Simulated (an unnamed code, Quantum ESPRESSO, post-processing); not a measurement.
Records of electronic-structure calculations.

Be chain with one bond drawn out by 2.0 Å: ballistic transmission. The cell holds 10 atoms: 10 Be. Cell: a = 7.500 Å, b = 7.500 Å, c = 23.500 Å, α = 90.0°, β = 90.0°, γ = 90.0°. Regions: left lead, 5 atoms (5 Be); right lead, 5 atoms (5 Be). Vacuum lies along a and b. The structure is stacked along c, and the current runs across the ab planes. The calculation used plane-wave DFT, LDA, GBRV ultrasoft pseudopotentials (and 3 further levels or steps) in Quantum ESPRESSO 7.5, the unnamed code and post-processing, with cutoff 34 Ry, smearing, Marzari-Vanderbilt smearing, smearing width 0.01 Ry, SCF threshold 1.00e-7 Ry, gbrv-lda-1.5 potentials, 1×1×3 k-mesh, mpi ranks 2, pools 1, omp threads 1 in one of its runs. The conductance by pwcond, in doubt is 0 G₀ and the conductance by the unnamed code is 0 G₀. pwcond (LDA, GBRV ultrasoft) gives 0 G₀ and the unnamed code (PAW) 0 G₀ a cell at the Fermi level; both codes find a gap in the lead at the Fermi level, so the value says nothing about the junction. No independent third code was run. In the second code the Fermi level lies in a gap of the lead, so a small shift of that gap decides the value. The geometry is as built, not relaxed, and the leads are short.

```
Be
1.0
     7.50000    0.00000    0.00000
     0.00000    7.50000    0.00000
     0.00000    0.00000   23.50000
Be
10
Direct
  0.50000 0.50000 0.00000
  0.50000 0.50000 0.09149
  0.50000 0.50000 0.18298
  0.50000 0.50000 0.27447
  0.50000 0.50000 0.36596
  0.50000 0.50000 0.54255
  0.50000 0.50000 0.63404
  0.50000 0.50000 0.72553
  0.50000 0.50000 0.81702
  0.50000 0.50000 0.90851
```

Measured cost (LDA, Be, 10 atoms), on shared hosts:

| program | run | k-mesh | cutoff | hardware | wall time |
| --- | --- | --- | --- | --- | --- |
| unnamed code | SCF and transmission | 1×1×4 | 420 eV | 2 threads of Arm Neoverse V1 | 32 s |

[Logs are printed without paths, hosts, clocks, repeated set-up lines and the standing remarks that a program may print on its own settings, such as how far it seeks lower states.]

[Hosts, paths, dates, database ids (printed as entryN), source tags and the programs' standing remarks are cut or masked in the printed files.]

[Maps of the electrostatic potential energy from the unnamed code leave out the sawtooth potential of an applied field or a dipole correction, so their vacuum need not be flat; planar profiles and work functions include it.]
